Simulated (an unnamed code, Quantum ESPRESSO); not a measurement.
**Hf3CoO8 in the doped fluorite structure: trends of the computed U**

Aim: see how the computed U of Hf and Co in Hf3CoO8 in the doped fluorite structure follows the conditions that the steps change.

Main program and level: Quantum ESPRESSO 7.5; functionals named at each step; plane waves, U on orthogonalised atomic orbitals unless named otherwise, collinear spin, no spin–orbit coupling.

**1. The structure**

The structure is cubic, space group Pm-3m (No. 221). Conventional cell: a = 4.975 Å, b = 4.975 Å, c = 4.975 Å, α = 90.00°, β = 90.00°, γ = 90.00°. Co has 8 O at 2.12 Å nearest. Nearest to Hf lie 8 O at 2.16 Å. Nearest to O lie 1 Co at 2.12 Å and 3 Hf at 2.16 Å. doped fluorite prototype, lattice typed by the model. Farther neighbours and most contacts between anions are not listed.

This cell was built for the study (doped fluorite prototype, lattice typed by the model), not taken from an experiment.

The parent cell was relaxed beforehand in the unnamed code under PBEsol, from parallel moments.

**2. The reference order**

The response depends on the magnetic state, so a state is chosen first, with a typed U.

One start converged, under PBEsol with U = 2.7 eV on Hf d and U = 3.15 eV on Co d, ortho-atomic projectors, Quantum ESPRESSO with GBRV potentials.

Contents of pw.in:

```
&control
  calculation = 'scf'
  prefix = 'pw'
  outdir = './tmp/'
  pseudo_dir = './pseudo/'
  verbosity = 'low'
/
&system
  ibrav = 0
  nat = 12
  ntyp = 3
  ecutwfc = 45
  ecutrho = 360
  nbnd = 64
  occupations = 'smearing'
  smearing = 'fd'
  degauss = 0.00367493
  nspin = 2
  starting_magnetization(2) = 0.1765
/
&electrons
  conv_thr = 3.0e-08
  electron_maxstep = 120
  mixing_beta = 0.3
  mixing_mode = 'plain'
/
ATOMIC_SPECIES
  Hf 178.4900 Hf.upf
  Co 58.9332 Co.upf
  O 15.9990 O.upf
CELL_PARAMETERS angstrom
  4.97463957 0.00000000 0.00000000
  0.00000000 4.97463957 0.00000000
  0.00000000 0.00000000 4.97463957
ATOMIC_POSITIONS crystal
  Hf 0.00000000 0.50000000 0.50000000
  Hf 0.50000000 0.00000000 0.50000000
  Hf 0.50000000 0.50000000 0.00000000
  Co 0.00000000 0.00000000 0.00000000
  O 0.24638583 0.24638583 0.24638583
  O 0.75361417 0.75361417 0.24638583
  O 0.75361417 0.24638583 0.75361417
  O 0.24638583 0.75361417 0.75361417
  O 0.24638583 0.24638583 0.75361417
  O 0.75361417 0.75361417 0.75361417
  O 0.24638583 0.75361417 0.24638583
  O 0.75361417 0.24638583 0.24638583
K_POINTS automatic
  4 4 4 0 0 0
HUBBARD {ortho-atomic}
U Hf-5d 2.7
U Co-3d 3.15
```

The run is started by

```console
> OMP_NUM_THREADS=1 mpirun -n 16 pw.x -nk 16 -in pw.in > pw.out
```

The log of the run:

```text
Program PWSCF v.7.5 starts
[...]
unit-cell volume          =     830.7713 (a.u.)^3
     number of atoms/cell      =           12
[...]
number of electrons       =       101.00
     number of Kohn-Sham states=           64
     kinetic-energy cutoff     =      45.0000  Ry
     charge density cutoff     =     360.0000  Ry
     scf convergence threshold =      3.0E-08
[...]
Exchange-correlation= SLA  PW   PSX  PSC
[...]
Hubbard projectors: ortho-atomic
     Hubbard parameters of DFT+U (Dudarev formulation) in eV:
[...]
atomic species   magnetization
[...]
48 Sym. Ops., with inversion, found
[...]
number of k points=    10  Fermi-Dirac smearing, width (Ry)=  0.0037
[...]
Number of occupied Hubbard levels =   13.0000
     Atomic wfc used for Hubbard projectors are orthogonalized
[...]
iteration #  1     ecut=    45.00 Ry     beta= 0.30
[...]
Number of occupied Hubbard levels =    7.2169
[...]
total energy              =   -1016.57180402 Ry
     estimated scf accuracy    <      51.36196966 Ry
     total magnetization       =     0.08 Bohr mag/cell
     absolute magnetization    =     0.20 Bohr mag/cell
     iteration #  2     ecut=    45.00 Ry     beta= 0.30
[...]
total energy              =   -1030.93815101 Ry
     estimated scf accuracy    <      37.74926908 Ry
[...]
k =-0.5000-0.5000-0.5000 (  4224 PWs)   bands (ev):
[...]
------ SPIN DOWN ----------
[...]
k = 0.0000 0.0000-0.5000 (  4220 PWs)   bands (ev):
[...]
k = 0.0000 0.2500 0.2500 (  4246 PWs)   bands (ev):
[...]
k = 0.0000 0.2500-0.5000 (  4216 PWs)   bands (ev):
[...]
k = 0.0000-0.5000-0.5000 (  4260 PWs)   bands (ev):
[...]
k = 0.2500 0.2500 0.2500 (  4257 PWs)   bands (ev):
[...]
k = 0.2500 0.2500-0.5000 (  4238 PWs)   bands (ev):
[...]
k = 0.2500-0.5000-0.5000 (  4244 PWs)   bands (ev):
[...]
k =-0.5000-0.5000-0.5000 (  4224 PWs)   bands (ev):
[...]
10.3537  10.3537  12.4454  12.4454  12.4454  17.7773  17.7773  17.7773
    17.9337  17.9337  17.9337  20.0816  20.3298  20.8131  20.8131  20.8132
     the Fermi energy is    12.6038 ev
!    total energy              =   -1032.27290359 Ry
     estimated scf accuracy    <       0.00000002 Ry
     smearing contrib. (-TS)   =      -0.00214244 Ry
     internal energy E=F+TS    =   -1032.27076115 Ry
     The total energy is F=E-TS. E is the sum of the following terms:
     one-electron contribution =    -300.74452599 Ry
     hartree contribution      =     211.90060024 Ry
     xc contribution           =    -316.18230958 Ry
     ewald contribution        =    -627.84389292 Ry
     Hubbard energy            =       0.59936711 Ry
     total magnetization       =     0.00 Bohr mag/cell
     absolute magnetization    =     0.00 Bohr mag/cell
     convergence has been achieved in  22 iterations
=------------------------------------------------------------------------------=
   JOB DONE.
=------------------------------------------------------------------------------=
```

Run time: 88 s. Hardware: 16 MPI ranks of Arm Neoverse N1, shared host; peak memory 2.9 GiB.

No atom keeps a moment above 0.05 μB.

**3. Reference state for the response (PBEsol, q = 0 alone, QE, GBRV)**

The response needs a tightly converged ground state with the Hubbard machinery on and a vanishing or chosen U.

The potential files are GBRV's for PBEsol; pw.x takes the functional from them.

Edit pw.in of step 2 so:

```diff
@@ -13,3 +13,4 @@
   ecutrho = 360
-  nbnd = 64
+  nbnd = 63
+  force_symmorphic = .true.
   occupations = 'smearing'
@@ -17,7 +18,5 @@
   degauss = 0.00367493
-  nspin = 2
-  starting_magnetization(2) = 0.1765
 /
 &electrons
-  conv_thr = 3.0e-08
+  conv_thr = 3.0e-11
   electron_maxstep = 120
@@ -50,3 +49,3 @@
 HUBBARD {ortho-atomic}
-U Hf-5d 2.7
-U Co-3d 3.15
+U Hf-5d 1e-08
+U Co-3d 1e-08
```

The log of the run:

```text
[banner, memory and clock lines left out]
Program PWSCF v.7.5 starts
[...]
unit-cell volume          =     830.7713 (a.u.)^3
     number of atoms/cell      =           12
[...]
number of electrons       =       101.00
     number of Kohn-Sham states=           63
     kinetic-energy cutoff     =      45.0000  Ry
     charge density cutoff     =     360.0000  Ry
     scf convergence threshold =      3.0E-11
[...]
Exchange-correlation= SLA  PW   PSX  PSC
[...]
Hubbard projectors: ortho-atomic
     Hubbard parameters of DFT+U (Dudarev formulation) in eV:
[...]
48 Sym. Ops., with inversion, found
[...]
number of k points=    10  Fermi-Dirac smearing, width (Ry)=  0.0037
[...]
Number of occupied Hubbard levels =   13.0000
     Atomic wfc used for Hubbard projectors are orthogonalized
[...]
iteration #  1     ecut=    45.00 Ry     beta= 0.30
[...]
Number of occupied Hubbard levels =    7.8278
[...]
total energy              =   -1017.17518722 Ry
     estimated scf accuracy    <      50.95651739 Ry
     iteration #  2     ecut=    45.00 Ry     beta= 0.30
[...]
total energy              =   -1032.25902496 Ry
     estimated scf accuracy    <      36.35989713 Ry
     iteration #  3     ecut=    45.00 Ry     beta= 0.30
[...]
total energy              =   -1030.32202263 Ry
     estimated scf accuracy    <       9.44626492 Ry
[...]
16.9414  16.9414  17.9242  18.2990  19.6540  19.6540  19.6540
          k = 0.0000 0.0000 0.2500 (  4224 PWs)   bands (ev):
[...]
16.9894  16.9978  17.7700  19.0625  19.6228  19.6228  20.3900
          k = 0.0000 0.0000-0.5000 (  4220 PWs)   bands (ev):
[...]
16.9333  17.0640  17.5192  19.5649  19.5649  20.2981  20.7373
          k = 0.0000 0.2500 0.2500 (  4246 PWs)   bands (ev):
[...]
k = 0.0000 0.2500-0.5000 (  4216 PWs)   bands (ev):
[...]
k = 0.0000-0.5000-0.5000 (  4260 PWs)   bands (ev):
[...]
k = 0.2500 0.2500 0.2500 (  4257 PWs)   bands (ev):
[...]
k = 0.2500 0.2500-0.5000 (  4238 PWs)   bands (ev):
[...]
k = 0.2500-0.5000-0.5000 (  4244 PWs)   bands (ev):
[...]
17.2317  17.2317  17.2972  19.4395  19.9340  19.9340  20.2297
          k =-0.5000-0.5000-0.5000 (  4224 PWs)   bands (ev):
[...]
9.8340   9.8340   9.8340  10.1628  10.1628  10.1628  10.2341  10.2341
    11.3137  11.3137  12.1990  12.1990  12.1990  16.9478  16.9478  16.9478
    17.1645  17.1645  17.1645  19.6685  20.3191  20.3999  20.3999
     the Fermi energy is    12.3862 ev
!    total energy              =   -1032.88400477 Ry
     estimated scf accuracy    <          5.7E-12 Ry
     smearing contrib. (-TS)   =      -0.00198982 Ry
     internal energy E=F+TS    =   -1032.88201495 Ry
     The total energy is F=E-TS. E is the sum of the following terms:
     one-electron contribution =    -300.42554212 Ry
     hartree contribution      =     211.50231454 Ry
     xc contribution           =    -316.11489445 Ry
     ewald contribution        =    -627.84389292 Ry
     Hubbard energy            =       0.00000000 Ry
     convergence has been achieved in  21 iterations
```

Wall time 44 s (16 MPI ranks); peak memory 2.5 GiB; 11 min of CPU time.

This step gave:

| Quantity | Value |
| --- | --- |
| final state | non-magnetic |

**4. PBEsol, q = 0 alone, QE, GBRV**

The cheapest recipe shifts the site in the one cell. hp.x does this by perturbation theory on a saved ground state with a vanishing U.

Contents of hp.in:

```
&inputhp
  prefix = 'pw'
  outdir = './tmp/'
  nq1 = 1, nq2 = 1, nq3 = 1
  conv_thr_chi = 1.0e-06
  iverbosity = 2
/
```

The run is started by

```console
> OMP_NUM_THREADS=1 mpirun -n 16 hp.x -nk 16 -in hp.in > hp.out
```

The log of the run:

```text
[banner, memory and clock lines left out]
Program HP v.7.5 starts
[...]
Calculation of Hubbard parameters using the HP code based on DFPT
[...]
Exchange-correlation= PBESOL
[...]
unit-cell volume          =      830.7713 (a.u.)^3
     number of atoms/cell      =            12
[...]
Input Hubbard parameters (in eV):
[...]
The grid of q-points ( 1, 1, 1)  (  1 q-points ) :
[...]
Calculation for q #   1 = (   0.0000000   0.0000000   0.0000000 )
[...]
unit-cell volume          =     830.7713 (a.u.)^3
     number of atoms/cell      =           12
[...]
number of electrons       =       101.00
     number of Kohn-Sham states=           63
     kinetic-energy cutoff     =      45.0000  Ry
     charge density cutoff     =     360.0000  Ry
     Exchange-correlation= PBESOL
[...]
Hubbard projectors: ortho-atomic
     Hubbard parameters of DFT+U (Dudarev formulation) in eV:
[...]
16 Sym. Ops., with inversion, found
[...]
number of k points=    18  Fermi-Dirac smearing, width (Ry)=  0.0037
[...]
Number of occupied Hubbard levels =   13.0187
     Atomic wfc used for Hubbard projectors are orthogonalized
[...]
G cutoff =  805.8677  (  95769 G-vectors)     FFT grid: ( 60, 60, 60)
     G cutoff =  402.9338  (  33833 G-vectors)  smooth grid: ( 45, 45, 45)
[...]
Atomic wfc used for the projector on the Hubbard manifold are orthogonalized
[...]
atom #  4   q point #   1   iter #   1
[...]
chi:   1   0.0059440258
      chi:   2   0.0059440258
      chi:   3   0.0059440258
      chi:   4  -0.7367864068
[...]
atom #  4   q point #   1   iter #   2
[...]
chi:   1  -0.0205560917   residue:    0.0265001175
      chi:   2  -0.0205560917   residue:    0.0265001175
      chi:   3  -0.0205560917   residue:    0.0265001175
      chi:   4   2.2598463146   residue:    2.9966327213
[...]
atom #  4   q point #   1   iter #   3
[...]
chi:   1   0.0007366184   residue:    0.0212927100
      chi:   2   0.0007366184   residue:    0.0212927100
[...]
atom #  4   q point #   1   iter #   4
[...]
atom #  4   q point #   1   iter #   5
[...]
atom #  4   q point #   1   iter #   6
[...]
atom #  4   q point #   1   iter #  12
[...]
atom #  4   q point #   1   iter #  13
[...]
atom #  4   q point #   1   iter #  14
[...]
chi:   2   0.0001460960   residue:    0.0000000134
      chi:   3   0.0001460960   residue:    0.0000000134
      chi:   4  -0.1076938882   residue:    0.0000002822
[...]
CONVERGENCE HAS BEEN REACHED
[...]
q #   1 =  0.000000000   0.000000000   0.000000000
     Post-processing calculation of Hubbard parameters ...
[...]
```

Run time: 8.7 min. Hardware: 16 MPI ranks; peak memory 3.3 GiB; 2.2 h of CPU time.

Bare and screened response, and U:

| site | electrons | χ₀ (1/eV) | χ (1/eV) | U (eV) |
| --- | --- | --- | --- | --- |
| Hf (site 1 of hp.x) | 1.913 | -0.2536 | -0.1452 | 2.94 |
| Hf (site 2 of hp.x) | 1.913 | -0.2536 | -0.1452 | 2.94 |
| Hf (site 3 of hp.x) | 1.913 | -0.2536 | -0.1452 | 2.94 |
| Co (site 4 of hp.x) | 7.279 | -0.7368 | -0.1077 | 7.93 |

For Hf the on-site elements alone give 1/χ₀ − 1/χ = 2.94 eV, and the program reports 2.94 eV from the full matrices.

U on Hf is 2.94 eV. All images of the site are shifted together here, so the value is not converged.

Spin is switched off in this run, so a non-magnetic state is imposed, not found.

**5. SCF at the computed U (PBEsol+U (2.94/7.93 eV, computed), QE, GBRV)**

A last run at the computed value shows what it does to the state.

Edit pw.in of step 3 so:

```diff
@@ -14,3 +14,2 @@
   nbnd = 63
-  force_symmorphic = .true.
   occupations = 'smearing'
@@ -20,3 +19,3 @@
 &electrons
-  conv_thr = 3.0e-11
+  conv_thr = 3.0e-08
   electron_maxstep = 120
@@ -49,3 +48,3 @@
 HUBBARD {ortho-atomic}
-U Hf-5d 1e-08
-U Co-3d 1e-08
+U Hf-5d 2.94
+U Co-3d 7.93
```

The run is started by

```console
> OMP_NUM_THREADS=1 mpirun -n 16 pw.x -nk 16 -in pw.in > pw.out
```

The log of the run:

```text
[banner, memory and clock lines left out]
Program PWSCF v.7.5 starts
[...]
unit-cell volume          =     830.7713 (a.u.)^3
     number of atoms/cell      =           12
[...]
number of electrons       =       101.00
     number of Kohn-Sham states=           63
     kinetic-energy cutoff     =      45.0000  Ry
     charge density cutoff     =     360.0000  Ry
     scf convergence threshold =      3.0E-08
[...]
estimated scf accuracy    <          1.5E-09 Ry
     smearing contrib. (-TS)   =      -0.00212780 Ry
     internal energy E=F+TS    =   -1031.97042698 Ry
     The total energy is F=E-TS. E is the sum of the following terms:
     one-electron contribution =    -300.96041447 Ry
     hartree contribution      =     212.14000954 Ry
     xc contribution           =    -316.20283714 Ry
     ewald contribution        =    -627.84389292 Ry
     Hubbard energy            =       0.89670801 Ry
     convergence has been achieved in  18 iterations
[key lines of the parts left out:]
!    total energy              =   -1031.97255478 Ry
the Fermi energy is    12.6078 ev
```

The job ended after 40 s (16 MPI ranks; peak memory 2.5 GiB; 9.8 min of CPU time).

This step gave:

| Quantity | Value |
| --- | --- |
| final state | non-magnetic |

**6. Reference state for the response (PBEsol, q-mesh 2×2×2, with V, QE, GBRV)**

The response needs a tightly converged ground state with the Hubbard machinery on and a vanishing or chosen U.

Edit pw.in of step 5 so:

```diff
@@ -14,2 +14,3 @@
   nbnd = 63
+  force_symmorphic = .true.
   occupations = 'smearing'
@@ -19,3 +20,3 @@
 &electrons
-  conv_thr = 3.0e-08
+  conv_thr = 3.0e-11
   electron_maxstep = 120
@@ -48,3 +49,13 @@
 HUBBARD {ortho-atomic}
-U Hf-5d 2.94
-U Co-3d 7.93
+V Hf-5d Hf-5d 1 1 1e-08
+V Hf-5d Hf-5d 2 2 1e-08
+V Hf-5d Hf-5d 3 3 1e-08
+V Co-3d Co-3d 4 4 1e-08
+V O-2p O-2p 5 5 1e-08
+V O-2p O-2p 6 6 1e-08
+V O-2p O-2p 7 7 1e-08
+V O-2p O-2p 8 8 1e-08
+V O-2p O-2p 9 9 1e-08
+V O-2p O-2p 10 10 1e-08
+V O-2p O-2p 11 11 1e-08
+V O-2p O-2p 12 12 1e-08
```

The log of the run:

```text
[banner, memory and clock lines left out]
Program PWSCF v.7.5 starts
[...]
unit-cell volume          =     830.7713 (a.u.)^3
     number of atoms/cell      =           12
[...]
number of electrons       =       101.00
     number of Kohn-Sham states=           63
     kinetic-energy cutoff     =      45.0000  Ry
     charge density cutoff     =     360.0000  Ry
     scf convergence threshold =      3.0E-11
[...]
estimated scf accuracy    <          5.7E-12 Ry
     smearing contrib. (-TS)   =      -0.00198982 Ry
     internal energy E=F+TS    =   -1032.88201495 Ry
     The total energy is F=E-TS. E is the sum of the following terms:
     one-electron contribution =    -300.42554214 Ry
     hartree contribution      =     211.50231457 Ry
     xc contribution           =    -316.11489446 Ry
     ewald contribution        =    -627.84389292 Ry
     Hubbard energy            =       0.00000001 Ry
     convergence has been achieved in  21 iterations
[key lines of the parts left out:]
!    total energy              =   -1032.88400477 Ry
the Fermi energy is    12.3862 ev
```

Wall time 49 s (16 MPI ranks); peak memory 2.6 GiB; 12 min of CPU time.

This step gave:

* final state: non-magnetic

[end of part 1 of 2]

[Logs and program files are shortened in this print: banners, set-up blocks, solver, clock and traceback lines can be left out without a mark of their own.]

[Logs are printed without paths, hosts, clocks, repeated set-up lines and the standing remarks that a program may print on its own settings, such as how far it seeks lower states.]

[Hosts, paths, dates, database ids (printed as entryN), source tags and the programs' standing remarks are cut or masked in the printed files.]

[Where a cell is said to come from a database of computed structures, the database is the Materials Project.]
